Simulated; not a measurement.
# Simulated STM of 2H-CrSeTe on Ti(0001)

Aim: Tersoff-Hamann images and vacuum spectra of 2H-CrSeTe on Ti(0001).

Program: an electronic-structure code. Level of theory: plane-wave DFT, PBE-D3(BJ), built-in PAW, in the first sound run; inputs show where later runs differ. Results are calculated unless marked as measured.

### Step 1. The starting structure

The cell holds 25 atoms: 16 Ti, 3 Te, 3 Cr and 3 Se. Cell: a = 5.976 Å, b = 5.976 Å, c = 29.539 Å, α = 90.0°, β = 90.0°, γ = 120.0°. Vacuum lies along c.

### Step 2. Relaxing the slab

The structure is relaxed first, because levels and dipoles at a surface follow the positions of the outer atoms.

input.yaml reads:

```yaml
crystal:
  lattice:
    - [5.9755752861, 0.0, 0.0]
    - [-2.9877876431, 5.175, 0.0]
    - [0.0, 0.0, 29.5385783408]
  atoms:
    - { symbol: Ti, position: [0.16666667, 0.33333333, 0.2877592788] }
    - { symbol: Ti, position: [0.16666667, 0.83333333, 0.2877592788] }
    - { symbol: Ti, position: [0.66666667, 0.33333333, 0.2877592788] }
    - { symbol: Ti, position: [0.66666667, 0.83333333, 0.2877592788] }
    - { symbol: Ti, position: [0.0, 0.0, 0.3670555798] }
    - { symbol: Ti, position: [0.0, 0.5, 0.3670555798] }
    - { symbol: Ti, position: [0.5, 0.0, 0.3670555798] }
    - { symbol: Ti, position: [0.5, 0.5, 0.3670555798] }
    - { symbol: Ti, position: [0.16666667, 0.33333333, 0.4463518808] }
    - { symbol: Ti, position: [0.16666667, 0.83333333, 0.4463518808] }
    - { symbol: Ti, position: [0.66666667, 0.33333333, 0.4463518808] }
    - { symbol: Ti, position: [0.66666667, 0.83333333, 0.4463518808] }
    - { symbol: Ti, position: [0.0, 0.0, 0.5256481819] }
    - { symbol: Ti, position: [0.0, 0.5, 0.5256481819] }
    - { symbol: Ti, position: [0.5, 0.0, 0.5256481819] }
    - { symbol: Ti, position: [0.5, 0.5, 0.5256481819] }
    - { symbol: Te, position: [0.5, 0.5, 0.6035124573] }
    - { symbol: Te, position: [0.83333333, 0.16666666, 0.6035124573] }
    - { symbol: Te, position: [0.16666667, 0.83333333, 0.6035124573] }
    - { symbol: Cr, position: [0.5, 0.83333333, 0.6627357409] }
    - { symbol: Cr, position: [0.83333333, 0.5, 0.6627357409] }
    - { symbol: Cr, position: [0.16666667, 0.16666666, 0.6627357409] }
    - { symbol: Se, position: [0.5, 0.5, 0.7122407212] }
    - { symbol: Se, position: [0.83333333, 0.16666666, 0.7122407212] }
    - { symbol: Se, position: [0.16666667, 0.83333333, 0.7122407212] }
kpoints:
  mp_grid: { grid: [6, 6, 1] }
hamiltonian:
  xc: pbe
  dispersion: d3bj
scf:
  occupations: { method: fermi_dirac, width: 0.1 }
  convergence: { dr2_threshold: 1.0e-08 }
efield:
  axis: 3
  dipole_correction: true
  ramp_position: 0.97
  ramp_width: 0.06
relax:
  f_tol: 0.015
  max_steps: 90
  constraints: [{ sites: [0, 1, 2, 3, 4, 5, 6, 7] }]
output:
  write_potential: true
  write_density: true
  volumetric_format: npy
```

On the command line:

```
> dft run input.yaml --threads 4 --pin off --max-ram 12288MiB --backend cpu --events-out ev --progress --plain --runs-dir out
```

Numbers of over 12 decimals in the logs are rounded to 6 here.

What it wrote:

```text
Engine: dft, aarch64-unknown-linux-gnu
Pseudopotentials: kind: paw
Pseudopotential: Ti, paw, valence charge 12, recommended cutoff 420 eV (normal), Ti.paw
Pseudopotential: Te, paw, valence charge 16, recommended cutoff 420 eV (normal), Te.paw
Pseudopotential: Cr, paw, valence charge 14, recommended cutoff 420 eV (normal), Cr.paw
Pseudopotential: Se, paw, valence charge 16, recommended cutoff 420 eV (normal), Se.paw
Functional definition: PBE
  parameter kappa = 0.804
  parameter beta = 0.066725
  exchange = pbe_x(kappa = kappa, mu = beta*pi^2/3)
  correlation = pbe_c(beta = beta)
Crystal: 25 atoms, lattice volume = 913.439 Å³
Basis set: ecut = 420 eV, 17763 PW (Γ), exchange–correlation on 80×80×400 points (8 copies of the dense FFT grid, shifted against one another)
Bands: 198, of which v1, the nominal top of the filled ones, is band 165 counted from 1 (164 counted from 0)
Symmetry: 3 space group operations
Space group: P3 (ITA 143), of the structure as read, at distance tolerance 9.7e-5 Å
k-points: 8 of 36 (time reversal used)
Non-local potential: Ti, projectors of the file, l = 0: 3, l = 1: 2, l = 2: 3, l = 3: 1
Non-local potential: Te, projectors of the file, l = 0: 2, l = 1: 2, l = 2: 2, l = 3: 2
Non-local potential: Cr, projectors of the file, l = 0: 3, l = 1: 2, l = 2: 3, l = 3: 1
Non-local potential: Se, projectors of the file, l = 0: 2, l = 1: 2, l = 2: 3, l = 3: 1
PAW form: soft (Blöchl's): semilocal exchange-correlation on the pseudo side does not see the compensation charge
PAW one-centre angular grid: Ti, 590 points (default); XC on 64 Gauss nodes
PAW one-centre angular grid: Te, 590 points (default); XC on 64 Gauss nodes
PAW one-centre angular grid: Cr, 590 points (default); XC on 64 Gauss nodes
PAW one-centre angular grid: Se, 590 points (default); XC on 64 Gauss nodes
Initial density: superposition of atomic densities (neutral atoms: chi_scale 0, normalization atom), corrected by the library's trained network
Initial wavefunctions: pseudopotential atomic-orbital guess
Functional: x = pbe(κ = 0.804, μ = 0.219515), c = pbe(β = 0.066725)
SCF iter   1: F=—  HF=-87483.492797 eV  |F-HF|=—  |Δ(HF+E_count)|=         —  Δρ=2.18e-2  dr2=9.47e1  ethr=1.77e-3  p=-0.156 e·Å  D=-3.10e-2 V/Å  ΔV_dip=0.91 eV  dr2_dipole=4.50e1  V_vac-E_F(+/−)=4.78/3.87 eV  ⟨swp⟩=9.0  Hψ=6456  notcnv=0
efield: sawtooth ramp at fractional position 0.9700 (set: `efield.ramp_position`, or a place that a band, a saddle search or an elastic batch's reference lends), width 0.0600; the density the first Hamiltonian is built on has a dipole p = -0.156 e·Å; the dipole correction subtracts the counter field D = -3.10e-2 V/Å, which shifts the + side's vacuum level by +0.91 eV against the − side's; the planar-averaged density in the ramp window peaks in size at 7.2e-5 e/Å³
preconditioner: auto → LDOS  [metal: Δε(μ)=0.018 eV  Ē_g=3.946 eV  σ=0.100 eV  W_gap=0.05  n_scr=188 (ndim 8)  ℏωp=13.3 eV  f_vac=0.459  D(μ)=36.65/eV (n_scr^D=318)  β→1.0]
SCF iter   2: F=—  HF=-87483.138684 eV  |F-HF|=—  |Δ(HF+E_count)|=   3.54e-1  Δρ=1.53e-2  dr2=6.99e0  ethr=1.77e-3  p=-0.227 e·Å  D=-4.51e-2 V/Å  ΔV_dip=1.33 eV  dr2_dipole=3.18e-1  V_vac-E_F(+/−)=5.69/4.35 eV  ⟨swp⟩=3.5  Hψ=2563  notcnv=1
SCF iter   3: F=—  HF=-87482.814003 eV  |F-HF|=—  |Δ(HF+E_count)|=   3.25e-1  Δρ=1.85e-3  dr2=1.10e-1  ethr=1.77e-3  p=-0.163 e·Å  D=-3.23e-2 V/Å  ΔV_dip=0.95 eV  dr2_dipole=5.41e-2  V_vac-E_F(+/−)=5.26/4.31 eV  ⟨swp⟩=2.1  Hψ=2218  notcnv=0
SCF iter   4: F=—  HF=-87482.803209 eV  |F-HF|=—  |Δ(HF+E_count)|=   1.08e-2  Δρ=1.14e-3  dr2=8.22e-3  ethr=3.34e-5  p=-0.129 e·Å  D=-2.55e-2 V/Å  ΔV_dip=0.75 eV  dr2_dipole=3.99e-7  V_vac-E_F(+/−)=5.08/4.33 eV  ⟨swp⟩=2.8  Hψ=2452  notcnv=0
SCF iter   5: F=—  HF=-87482.802016 eV  |F-HF|=—  |Δ(HF+E_count)|=   1.19e-3  Δρ=2.92e-4  dr2=1.27e-3  ethr=2.49e-6  p=-0.131 e·Å  D=-2.60e-2 V/Å  ΔV_dip=0.77 eV  dr2_dipole=3.75e-5  V_vac-E_F(+/−)=5.11/4.34 eV  ⟨swp⟩=2.2  Hψ=3031  notcnv=0
SCF iter   6: F=—  HF=-87482.802320 eV  |F-HF|=—  |Δ(HF+E_count)|=   3.04e-4  Δρ=1.02e-4  dr2=3.27e-4  ethr=3.85e-7  p=-0.126 e·Å  D=-2.49e-2 V/Å  ΔV_dip=0.74 eV  dr2_dipole=5.51e-5  V_vac-E_F(+/−)=5.08/4.35 eV  ⟨swp⟩=2.8  Hψ=2103  notcnv=0
SCF iter   7: F=—  HF=-87482.802330 eV  |F-HF|=—  |Δ(HF+E_count)|=   1.03e-5  Δρ=4.15e-5  dr2=3.07e-5  ethr=9.91e-8  p=-0.126 e·Å  D=-2.50e-2 V/Å  ΔV_dip=0.74 eV  dr2_dipole=3.08e-7  V_vac-E_F(+/−)=5.09/4.35 eV  ⟨swp⟩=2.2  Hψ=2003  notcnv=0
SCF iter   8: F=—  HF=-87482.802228 eV  |F-HF|=—  |Δ(HF+E_count)|=   1.02e-4  Δρ=3.27e-5  dr2=1.83e-5  ethr=9.32e-9  p=-0.126 e·Å  D=-2.49e-2 V/Å  ΔV_dip=0.74 eV  dr2_dipole=3.04e-6  V_vac-E_F(+/−)=5.09/4.35 eV  ⟨swp⟩=2.9  Hψ=2795  notcnv=0
SCF iter   9: F=—  HF=-87482.802130 eV  |F-HF|=—  |Δ(HF+E_count)|=   9.81e-5  Δρ=1.17e-5  dr2=4.10e-6  ethr=5.54e-9  p=-0.126 e·Å  D=-2.49e-2 V/Å  ΔV_dip=0.73 eV  dr2_dipole=1.65e-6  V_vac-E_F(+/−)=5.09/4.36 eV  ⟨swp⟩=2.0  Hψ=1985  notcnv=0
SCF iter  10: F=—  HF=-87482.802130 eV  |F-HF|=—  |Δ(HF+E_count)|=   3.20e-7  Δρ=6.92e-6  dr2=1.10e-6  ethr=1.24e-9  p=-0.125 e·Å  D=-2.49e-2 V/Å  ΔV_dip=0.73 eV  dr2_dipole=2.64e-7  V_vac-E_F(+/−)=5.09/4.36 eV  ⟨swp⟩=2.2  Hψ=1723  notcnv=0
SCF iter  11: F=—  HF=-87482.802131 eV  |F-HF|=—  |Δ(HF+E_count)|=   9.44e-8  Δρ=2.96e-6  dr2=1.32e-7  ethr=3.32e-10  p=-0.125 e·Å  D=-2.48e-2 V/Å  ΔV_dip=0.73 eV  dr2_dipole=1.01e-8  V_vac-E_F(+/−)=5.09/4.36 eV  ⟨swp⟩=2.6  Hψ=2888  notcnv=0
SCF iter  12: F=—  HF=-87482.802131 eV  |F-HF|=—  |Δ(HF+E_count)|=  1.31e-10  Δρ=7.73e-7  dr2=2.92e-8  ethr=3.99e-11  p=-0.125 e·Å  D=-2.48e-2 V/Å  ΔV_dip=0.73 eV  dr2_dipole=9.62e-9  V_vac-E_F(+/−)=5.09/4.36 eV  ⟨swp⟩=2.6  Hψ=3528  notcnv=0
SCF iter  13: F=-87482.802131 eV  HF=-87482.802131 eV  |F-HF|=3.27e-9  |Δ(HF+E_count)|=   2.85e-8  Δρ=4.84e-7  dr2=7.88e-9  ethr=3.03e-12  p=-0.125 e·Å  D=-2.48e-2 V/Å  ΔV_dip=0.73 eV  dr2_dipole=3.56e-9  V_vac-E_F(+/−)=5.09/4.36 eV  ⟨swp⟩=9.4  Hψ=9261  notcnv=0
[...]
SCF iter   5: F=—  HF=-87484.552187 eV  |F-HF|=—  |Δ(HF+E_count)|=   8.58e-5  Δρ=3.10e-6  dr2=2.50e-7  ethr=4.13e-10  p=-0.123 e·Å  D=-2.43e-2 V/Å  ΔV_dip=0.72 eV  dr2_dipole=3.71e-8  V_vac-E_F(+/−)=5.09/4.37 eV  ⟨swp⟩=2.6  Hψ=2809  notcnv=0
SCF iter   6: F=—  HF=-87484.552187 eV  |F-HF|=—  |Δ(HF+E_count)|=   1.06e-7  Δρ=8.31e-7  dr2=1.90e-8  ethr=7.58e-11  p=-0.123 e·Å  D=-2.43e-2 V/Å  ΔV_dip=0.72 eV  dr2_dipole=2.07e-9  V_vac-E_F(+/−)=5.09/4.37 eV  ⟨swp⟩=2.0  Hψ=2066  notcnv=0
SCF iter   7: F=-87484.552187 eV  HF=-87484.552187 eV  |F-HF|=7.12e-9  |Δ(HF+E_count)|=   4.57e-8  Δρ=4.04e-7  dr2=3.78e-9  ethr=3.03e-12  p=-0.123 e·Å  D=-2.43e-2 V/Å  ΔV_dip=0.72 eV  dr2_dipole=2.10e-11  V_vac-E_F(+/−)=5.09/4.37 eV  ⟨swp⟩=9.9  Hψ=9576  notcnv=0
WARN: dispersion: an atom stands within reach of a switch of its C6 between two reference coordination numbers of its element: through that C6 alone, e_disp changes by 0.025 eV or more while the distances to its neighbours run over a stretch of 0.05 Å that contains this geometry (sites counted from 0 in the run's list of atoms or, in a supercell that it derives, in that cell's: here a list of 25) — site 19 (Cr): coordination number 6.165 (about 5.93 to 6.40 with every neighbour 0.05 Å farther or nearer), switch near 6.223 between the references 1.827 (weight 0.98) and 10.619 (weight 0.02), e_disp changing by some 0.23 eV; [rest of the remark cut]
SCF 13 converged in 7 iterations: F = -87484.552187 eV  dr2 = 3.78e-9
relax step  13: F+E_penalty+E_count = -87484.55218742 eV  Δ(F+E_penalty+E_count) = -3.477e-4 eV  max|allowed force component| = 9.783e-3 eV/Å  Δτ_max = 0.0035 Å  (7 SCF iters, accepted)
NSCF: frozen V_eff on 8 k-points
the band table was solved once a step of the walk had ended and its energy, with any forces and stress, was formed, with the checks that follow a solve (5559 applications of the Hamiltonian). They found nothing against the state; the energy, forces and stress were not computed again (output.eigenvalues in the input reference)
dispersion: the relaxed geometry stands within reach of a switch of an atom's C6, across which e_disp changes (each atom's share, over what another start of this relaxation can change, on this fixed cell, each atom moved by 0.025 Å at the most, and none along a coordinate that relax.constraints holds: site 19 (Cr), some 0.20 eV, crossed with nearer neighbours; site 20 (Cr), some 0.20 eV, crossed with nearer neighbours; site 21 (Cr), some 0.20 eV, crossed with nearer neighbours; some 0.61 eV in sum): a start on the other side of the switch can end at another minimum, lower or higher, and the walk did not compare the two: [rest of the remark cut]
SCF converged after 7 iterations
Free energy (F): -87484.552187 eV
Harris-Foulkes:  -87484.552187 eV  (|F-HF|=7.12e-9)
Internal energy: -87483.356211 eV  (E = F + TS)
E sigma→0 (E₀):  -87483.954199 eV
Entropy (-TS):   -1.195977 eV (-47.839 meV/atom)
Fermi energy:    4.354320 eV
Dipole field:    D = -0.024325 V/Å  (p = -0.122794 e·Å, saw-weighted, corrected)
Work function:   Φ+ = 5.0903 eV   Φ− = 4.3718 eV
Levels:          The Fermi level and band energies are counted from a zero that moves with the ramp; work functions are not
--- Per-component energies (eV) ---
  E_band       = -7685.878469
  E_kinetic    = 6274.670404
  E_local      = -417344.045941  (includes V_loc(G=0)·N_el)
  E_nonlocal   = -2339.708416
  E_hartree    = 206374.018147
  E_xc         = -2655.449022
  E_vxc        = -3081.225150  (∫ρ·V_xc dr)
  E_paw        = -40074.120457  (= ΣΔE_a)
  E_vpaw       = -3946.074618  (= ΣTr[D̂ρ^β])
  E_aug_tail   = 0.000827  (compensation charges beyond the density's cutoff)
  E_efield     = 0.001493  (sawtooth field / dipole correction)
  E_vefield    = 2.455352  (∫n·V_field dr)
  E_ewald      = 162293.656891
  E_disp       = -12.380136  (pairwise vdW)
  E_smearing   = -1.195977  (= −TS)
  E_closure    = 0.000000  (closes the sum)
  Σ components = -87484.552187   (vs F -87484.552187, Δ=0.00e0)
--- Forces (eV/Å), atoms counted from 1 ---
  atom   1  Ti     0.02882450     0.01555683     0.77129857
  atom   2  Ti     0.00000000     0.00000000     0.73666463
  atom   3  Ti    -0.02788486     0.01718434     0.77129857
  atom   4  Ti    -0.00093964    -0.03274116     0.77129857
  atom   5  Ti     0.03096655     0.02997439    -0.78852667
  atom   6  Ti    -0.04144186     0.01183062    -0.78852667
  atom   7  Ti     0.01047531    -0.04180501    -0.78852667
  atom   8  Ti    -0.00000000     0.00000000    -0.67353822
  atom   9  Ti    -0.00014767    -0.00019691    -0.00371816
  atom  10  Ti    -0.00000000     0.00000000    -0.00304065
  atom  11  Ti     0.00024437    -0.00002943    -0.00371816
  atom  12  Ti    -0.00009670     0.00022634    -0.00371816
  atom  13  Ti     0.00173880    -0.00082144    -0.00128075
  atom  14  Ti    -0.00015801     0.00191656    -0.00128075
  atom  15  Ti    -0.00158078    -0.00109512    -0.00128075
  atom  16  Ti     0.00000000     0.00000000    -0.00215303
  atom  17  Te     0.00000000     0.00000000     0.00697346
  atom  18  Te     0.00000000     0.00000000    -0.00768853
  atom  19  Te    -0.00000000     0.00000000    -0.00385496
  atom  20  Cr     0.00645288    -0.00757099     0.00533775
  atom  21  Cr    -0.00978311    -0.00180286     0.00533775
  atom  22  Cr     0.00333023     0.00937386     0.00533775
  atom  23  Se     0.00000000     0.00000000    -0.00634539
  atom  24  Se     0.00000000     0.00000000    -0.00238925
  atom  25  Se     0.00000000     0.00000000     0.00600618
  max |Σ_I F_I| component: 3.36e-5 eV/Å
--- Band table (eV; the first three rows and the last of 8) ---
  k-point 0: bands = [... 161 lower, 4.5144, 4.5144, 4.5917, 4.6698, 4.6698, 4.7924, 4.7970, 4.7970, ... 29 higher]
  k-point 1: bands = [... 161 lower, 4.5274, 4.5475, 4.5529, 4.5856, 4.5957, 4.6170, 4.6964, 4.7119, ... 29 higher]
  k-point 2: bands = [... 161 lower, 4.1920, 4.3119, 4.3308, 4.3603, 4.4021, 4.4629, 4.5036, 4.5321, ... 29 higher]
  k-point 7: bands = [... 161 lower, 3.9894, 4.0214, 4.0519, 4.0627, 4.0977, 4.1554, 4.3091, 4.3800, ... 29 higher]
--- Relaxed structure (13 steps of the walk, 12 accepted, 0 SCFs on fresh bases) ---
  F+E_penalty+E_count = -87484.55218742 eV   max|allowed force component| = 9.783e-3 eV/Å
  atoms:
    - { symbol: Ti, position: [0.166667, 0.333333, 0.287759] }
    - { symbol: Ti, position: [0.166667, 0.833333, 0.287759] }
    - { symbol: Ti, position: [0.666667, 0.333333, 0.287759] }
    - { symbol: Ti, position: [0.666667, 0.833333, 0.287759] }
    - { symbol: Ti, position: [-1.7763568410546117e-17, -8.141635607664949e-18, 0.367056] }
    - { symbol: Ti, position: [5.551115123125783e-17, 0.5, 0.367056] }
    - { symbol: Ti, position: [0.500000, -8.141635607261054e-18, 0.367056] }
    - { symbol: Ti, position: [0.500000, 0.5, 0.367056] }
    - { symbol: Ti, position: [0.158207, 0.334134, 0.443937] }
    - { symbol: Ti, position: [0.166667, 0.833333, 0.444365] }
    - { symbol: Ti, position: [0.665866, 0.324073, 0.443937] }
    - { symbol: Ti, position: [0.675927, 0.841793, 0.443937] }
    - { symbol: Ti, position: [0.010023, 0.00466279, 0.519151] }
    - { symbol: Ti, position: [-0.00466279, 0.505360, 0.519151] }
    - { symbol: Ti, position: [0.494640, -0.010023, 0.519151] }
    - { symbol: Ti, position: [0.500000, 0.5, 0.513653] }
    - { symbol: Te, position: [0.500000, 0.5, 0.605155] }
    - { symbol: Te, position: [0.833333, 0.166667, 0.597250] }
    - { symbol: Te, position: [0.166667, 0.833333, 0.598694] }
    - { symbol: Cr, position: [0.498930, 0.831230, 0.662722] }
    - { symbol: Cr, position: [0.832300, 0.501070, 0.662722] }
    - { symbol: Cr, position: [0.168770, 0.167700, 0.662722] }
    - { symbol: Se, position: [0.500000, 0.5, 0.713031] }
    - { symbol: Se, position: [0.833333, 0.166667, 0.710794] }
    - { symbol: Se, position: [0.166667, 0.833333, 0.711341] }
```

It took 16 min on 4 threads of Arm Neoverse V1, shared host; peak memory 3.8 GiB.

This run has no spin polarisation, although Cr can carry a moment.

Step by step:

```tsv
step	energy less that of the first step (eV)	largest force component (eV/Å)
1	0.0000	5.9243
2	-0.9618	1.1975
3	-1.4071	1.0822
4	-1.6431	3.3164
5	-1.6038	0.7727
6	-1.7302	0.4671
7	-1.7405	0.3252
8	-1.7479	0.1123
9	-1.7488	0.0831
10	-1.7492	0.0643
11	-1.7496	0.0425
12	-1.7497	0.0474
13	-1.7501	0.0098
```

Relaxation step 5 was tried and not accepted.

Forces are held to the 3 operations that the run works with; a distortion that breaks them can't arise in this run.

The atoms that moved most (Å):

```tsv
atom	dx	dy	dz	length
Ti16	0.000	0.000	-0.354	0.354
Ti15	-0.002	-0.052	-0.192	0.199
Ti14	-0.044	0.028	-0.192	0.199
Ti13	0.046	0.024	-0.192	0.199
Te18	0.000	0.000	-0.185	0.185
Te19	0.000	0.000	-0.142	0.142
Ti9	-0.053	0.004	-0.071	0.089
Ti12	0.030	0.044	-0.071	0.089
```

Numbers from this step:

```
energy at zero smearing        : -87483.9542 eV
work function, upper face      : 5.090 eV
work function, lower face      : 4.372 eV
dipole along the normal        : -0.1228 e·Å
step between the vacuum levels : 0.7185 eV
```

The relaxation took 13 steps and lowered the energy by 1.8 eV; the largest force on the free atoms ends at 0.0098 eV/Å.

The work function of the upper face is 5.09 eV.

[end of part 1 of 3]

[Logs are printed without paths, hosts, clocks, repeated set-up lines and the standing remarks that a program may print on its own settings, such as how far it seeks lower states.]

[Hosts, paths, dates, database ids (printed as entryN), source tags and the programs' standing remarks are cut or masked in the printed files.]
